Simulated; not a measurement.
# A ladder of settings on Ge(100) slab, H on both faces (72 atoms), part 3 of 3

Aim: see how far forces, energy and gap of Ge(100) slab, H on both faces (72 atoms) move when the settings change, and what each change costs. A setting counts as converged where the r.m.s. difference of forces stays under 1 % of the r.m.s. force.

Kohn-Sham DFT, PBE, PAW (set soft_2), plane waves.

The cell: 36 Ge and 36 H. The Brillouin zone is sampled at Γ only, in a cell whose shortest periodic width is 12 Å.

So far. Step 6 (Functional r2SCAN (500 eV)): Forces differ from the reference by 114 meV/Å r.m.s., 32 % of their size; the gap by +0.42 eV. It took 78 s and 10 cycles; the reference's time can't be set against it, since the two runs asked for unlike analyses. Step 7 (Other settings): Forces differ from the reference by 0.007 meV/Å r.m.s., 0.002 % of their size, well within a tolerance of 1 %.

## (9) What the reference run shows (continued)

Valence density in the cb plane at fractional x = 0.165, with atoms of Ge and H within 0.2 Å of it. It is the smooth field of the valence electrons, not physical close to the nuclei.

Values in e/Å³, 13 rows by 16 columns, each cell a mean:
```
 0  0  0  0  0  1  0  0  0  3  3  0  0  0  0  0
 0  0  0  0  0  1  5  0  0  0  1  0  0  0  0  0
 0  0  0  0  0  2  8  0  0  0  1  0  0  0  0  0
 0  0  0  0  0  1  0  0  0  2  2  0  0  0  0  0
 0  0  0  0  0  0  0  0  0  7  5  0  0  0  0  0
 0  0  0  0  0  1  1  0  0  0  1  0  0  0  0  0
 0  0  0  0  0  3 13  0  0  0  0  0  0  0  0  0
 0  0  0  0  0  1  0  0  0  0  1  0  0  0  0  0
 0  0  0  0  0  0  0  0  0  8  7  0  0  0  0  0
 0  0  0  0  0  1  0  0  0  1  1  0  0  0  0  0
 0  0  0  0  0  3 11  0  0  0  0  0  0  0  0  0
 0  0  0  0  0  1  2  0  0  0  1  0  0  0  0  0
 0  0  0  0  0  1  0  0  0  6  5  0  0  0  0  0
```
Columns run along c (18.0 Å), rows up along b (12.0 Å). Atoms in or near the plane, at fractional coordinates: Ge at (0.38, 0.17), Ge at (0.62, 0.00), Ge at (0.38, 0.50), Ge at (0.62, 0.33), Ge at (0.38, 0.83), Ge at (0.62, 0.67), H at (0.33, 0.06), H at (0.33, 0.27), H at (0.67, 0.90), H at (0.67, 0.10), H at (0.33, 0.40), H at (0.33, 0.60), H at (0.67, 0.44), H at (0.67, 0.23) and more.

Mean Löwdin charges: Ge +0.09, H -0.04 e (they miss 0.31 % of the electrons, so they add up to more than the cell's charge). Charges this small depend on the projection, at times even in sign. The largest share in the top eV of filled states is Ge p (90 % of the projected weight), and in the lowest eV of empty states Ge p (52 % of the projected weight). The potential stands 4.74 eV above the highest filled level over the upper face and 4.72 eV under the lower one, a reading of the ionisation potential at this level on the run's k-points.

## (10) Structure statistics

These statistics describe the geometry on which the runs were made.

Normalised to the volume that the atoms fill. g(r), total and by pair (bins of 0.2 Å):

| r (Å) | total | Ge-Ge | Ge-H | H-H |
| --- | --- | --- | --- | --- |
| 1.40 | 0.98 | 0.00 | 0.82 | 2.30 |
| 1.60 | 3.19 | 0.00 | 4.70 | 3.37 |
| 1.80 | 0.00 | 0.00 | 0.00 | 0.00 |
| 2.00 | 0.00 | 0.00 | 0.00 | 0.00 |
| 2.20 | 0.00 | 0.00 | 0.00 | 0.00 |
| 2.40 | 1.85 | 6.13 | 0.00 | 1.29 |
| 2.60 | 0.28 | 0.34 | 0.00 | 0.78 |
| 2.80 | 0.48 | 0.00 | 0.95 | 0.00 |
| 3.00 | 0.29 | 0.00 | 0.58 | 0.00 |
| 3.20 | 0.54 | 0.00 | 1.07 | 0.00 |
| 3.40 | 0.65 | 0.00 | 1.29 | 0.00 |
| 3.60 | 0.00 | 0.00 | 0.00 | 0.00 |
| 3.80 | 0.00 | 0.00 | 0.00 | 0.00 |
| 4.00 | 2.65 | 6.46 | 0.45 | 3.22 |
| 4.20 | 1.85 | 0.00 | 3.06 | 1.26 |
| 4.40 | 0.45 | 0.00 | 0.82 | 0.15 |
| 4.60 | 0.76 | 2.59 | 0.00 | 0.43 |
| 4.80 | 0.60 | 1.50 | 0.08 | 0.73 |
| 5.00 | 0.49 | 0.00 | 0.98 | 0.00 |
| 5.20 | 0.42 | 0.00 | 0.84 | 0.00 |
| 5.40 | 0.57 | 0.00 | 1.00 | 0.26 |
| 5.60 | 0.80 | 1.52 | 0.00 | 1.66 |
| 5.80 | 0.05 | 0.09 | 0.00 | 0.11 |
| 6.00 | 0.50 | 0.00 | 0.82 | 0.35 |
| 6.20 | 0.56 | 1.70 | 0.25 | 0.04 |
| 6.40 | 0.50 | 0.00 | 0.65 | 0.72 |
| 6.60 | 0.90 | 0.00 | 1.71 | 0.18 |
| 6.80 | 0.39 | 0.33 | 0.33 | 0.57 |

Bonds by pair of elements; cutoffs follow the first minimum of g(r), held within bounds set by covalent radii, and pairs that aren't listed don't count as bonded:

| pair A-B | cutoff (Å) | bonds | mean length (Å) | spread (Å) | shortest (Å) | B about A | A about B |
| --- | --- | --- | --- | --- | --- | --- | --- |
| Ge-Ge | 2.88 | 54 | 2.45 | 0.028 | 2.38 | 3 | 3 |
| Ge-H | 1.94 | 36 | 1.53 | 0.027 | 1.47 | 1 | 1 |

How many atoms have how many bonded neighbours:

| element | mean | 1 | 4 |
| --- | --- | --- | --- |
| Ge | 4 | 0 | 36 |
| H | 1 | 36 | 0 |

For some of the pairs, g(r) has its first main peak near 2.45 Å (Ge-Ge), 1.53 Å (Ge-H) and 1.51 Å (H-H). Counting bonds as in the table, all Ge atoms have 4 and all H atoms have 1 bonded neighbour.

Local excerpt of 15 atoms (numbers count through the whole input) about Ge8, whose charge lies farthest from its element's mean; x, y, z are measured from there.

| atom | x | y | z | distance (Å) | bonds | Löwdin charge (e) | Fx | Fy | Fz (eV/Å) |
| --- | --- | --- | --- | --- | --- | --- | --- | --- | --- |
| Ge8 | 0.00 | 0.00 | 0.00 | 0.00 | 4 | 0.18 | 0.26 | 0.76 | -1.02 |
| H44 | 0.00 | -1.18 | 0.88 | 1.47 | 1 | -0.04 | -0.01 | -0.62 | 0.68 |
| H43 | 0.04 | 1.26 | 0.86 | 1.53 | 1 | -0.04 | -0.03 | -0.17 | 0.14 |
| Ge3 | -1.98 | 0.02 | -1.43 | 2.44 | 4 | 0.00 | 0.05 | 0.29 | 0.32 |
| Ge15 | 2.04 | 0.02 | -1.42 | 2.48 | 4 | 0.00 | -0.29 | 0.17 | 0.43 |
| H48 | 0.05 | 2.74 | 0.87 | 2.88 | 1 | -0.04 | 0.03 | 0.70 | -0.23 |
| H40 | 0.03 | -2.74 | 0.89 | 2.88 | 1 | -0.04 | 0.06 | -0.14 | 0.14 |
| Ge2 | -1.97 | -1.94 | -2.84 | 3.96 | 4 | 0.00 | 0.00 | -0.42 | -0.17 |
| Ge32 | -3.97 | 0.02 | -0.01 | 3.97 | 4 | 0.16 | 0.05 | 0.05 | 0.49 |
| Ge4 | 0.06 | -3.98 | 0.00 | 3.98 | 4 | 0.17 | -0.49 | -0.30 | -0.11 |
| Ge6 | -1.96 | 2.05 | -2.80 | 3.99 | 4 | 0.00 | -0.29 | -0.41 | -0.33 |
| Ge14 | 2.07 | -1.96 | -2.80 | 4.00 | 4 | 0.00 | -0.55 | -0.14 | -0.67 |
| Ge20 | 4.00 | 0.02 | 0.01 | 4.00 | 4 | 0.16 | 0.43 | 0.41 | -0.25 |
| Ge18 | 2.03 | 2.05 | -2.79 | 4.01 | 4 | 0.00 | -0.11 | -0.36 | -0.85 |
| Ge12 | 0.06 | 4.05 | -0.01 | 4.05 | 4 | 0.17 | 0.01 | -0.62 | 0.16 |

The column of bonds counts only the pairs Ge-Ge within 2.88 Å, Ge-H within 1.94 Å; other neighbours, such as metal atoms beside each other in a compound, aren't counted, and periodic images can show an atom twice.

## (11) Results

| Item | Value |
| --- | --- |
| free energy per atom | -2155.1961 eV/atom |
| r.m.s. force component | 0.3544 eV/Å |
| gap (highest filled to lowest empty level) | 1.691 eV |
| potential in mid-vacuum, over the Fermi level | 4.729 eV |
| wall time of the 6 DFT runs | 5.9 min |

**Reading.** Tightening the reference moves its forces by 0.30 % with a cutoff of 600 eV and 0.12 % with cutting off the images along the normal, within the tolerance. No finished run tests a denser k-mesh on its own, so convergence there is open. Of the other numerical variants, scf.initial_density.chi_scale = 0.1, scf.mixing.algorithm = "broyden" and scf.mixing.beta = 0.1 (0.002 %) stays within 1 % of the reference. Among the changes of functional, dispersion, potentials or spin set against this reference, functional r2SCAN (500 eV) moves the forces most, by 114 meV/Å r.m.s. (32 %).

The highest filled and lowest empty levels differ by 1.69 eV at Γ alone; the mesh holds the band edges only if they fold onto it, so the gap at this level can be narrower or closed, and states at the surface or the caps may set it. The potential stands 4.74 eV above the highest filled level over the upper face and 4.72 eV under the lower one, a reading of the ionisation potential at this level on the run's k-points. Counting bonds as in the table, all Ge atoms have 4 and all H atoms have 1 bonded neighbour.

What to keep in mind: The geometry was built by rule, was displaced at random and isn't relaxed at this level: its force components are 0.35 eV/Å r.m.s.

Measured cost of this study's runs, whether or not they are used above (SCF and DOS, GeH, 72 atoms, k-mesh 1×1×1), all on 4 threads of Arm Neoverse V2, shared host:

| level | cutoff | runs | wall time |
| --- | --- | --- | --- |
| PBE | 420 eV | 3 | 35 to 78 s each |
| PBE | 600 eV | 1 | 47 s |
| r2SCAN | 500 eV | 2 | 77 to 78 s each |

[Logs are printed without paths, hosts, clocks, repeated set-up lines and the standing remarks that a program may print on its own settings, such as how far it seeks lower states.]

[Hosts, paths, dates, database ids (printed as entryN), source tags and the programs' standing remarks are cut or masked in the printed files.]
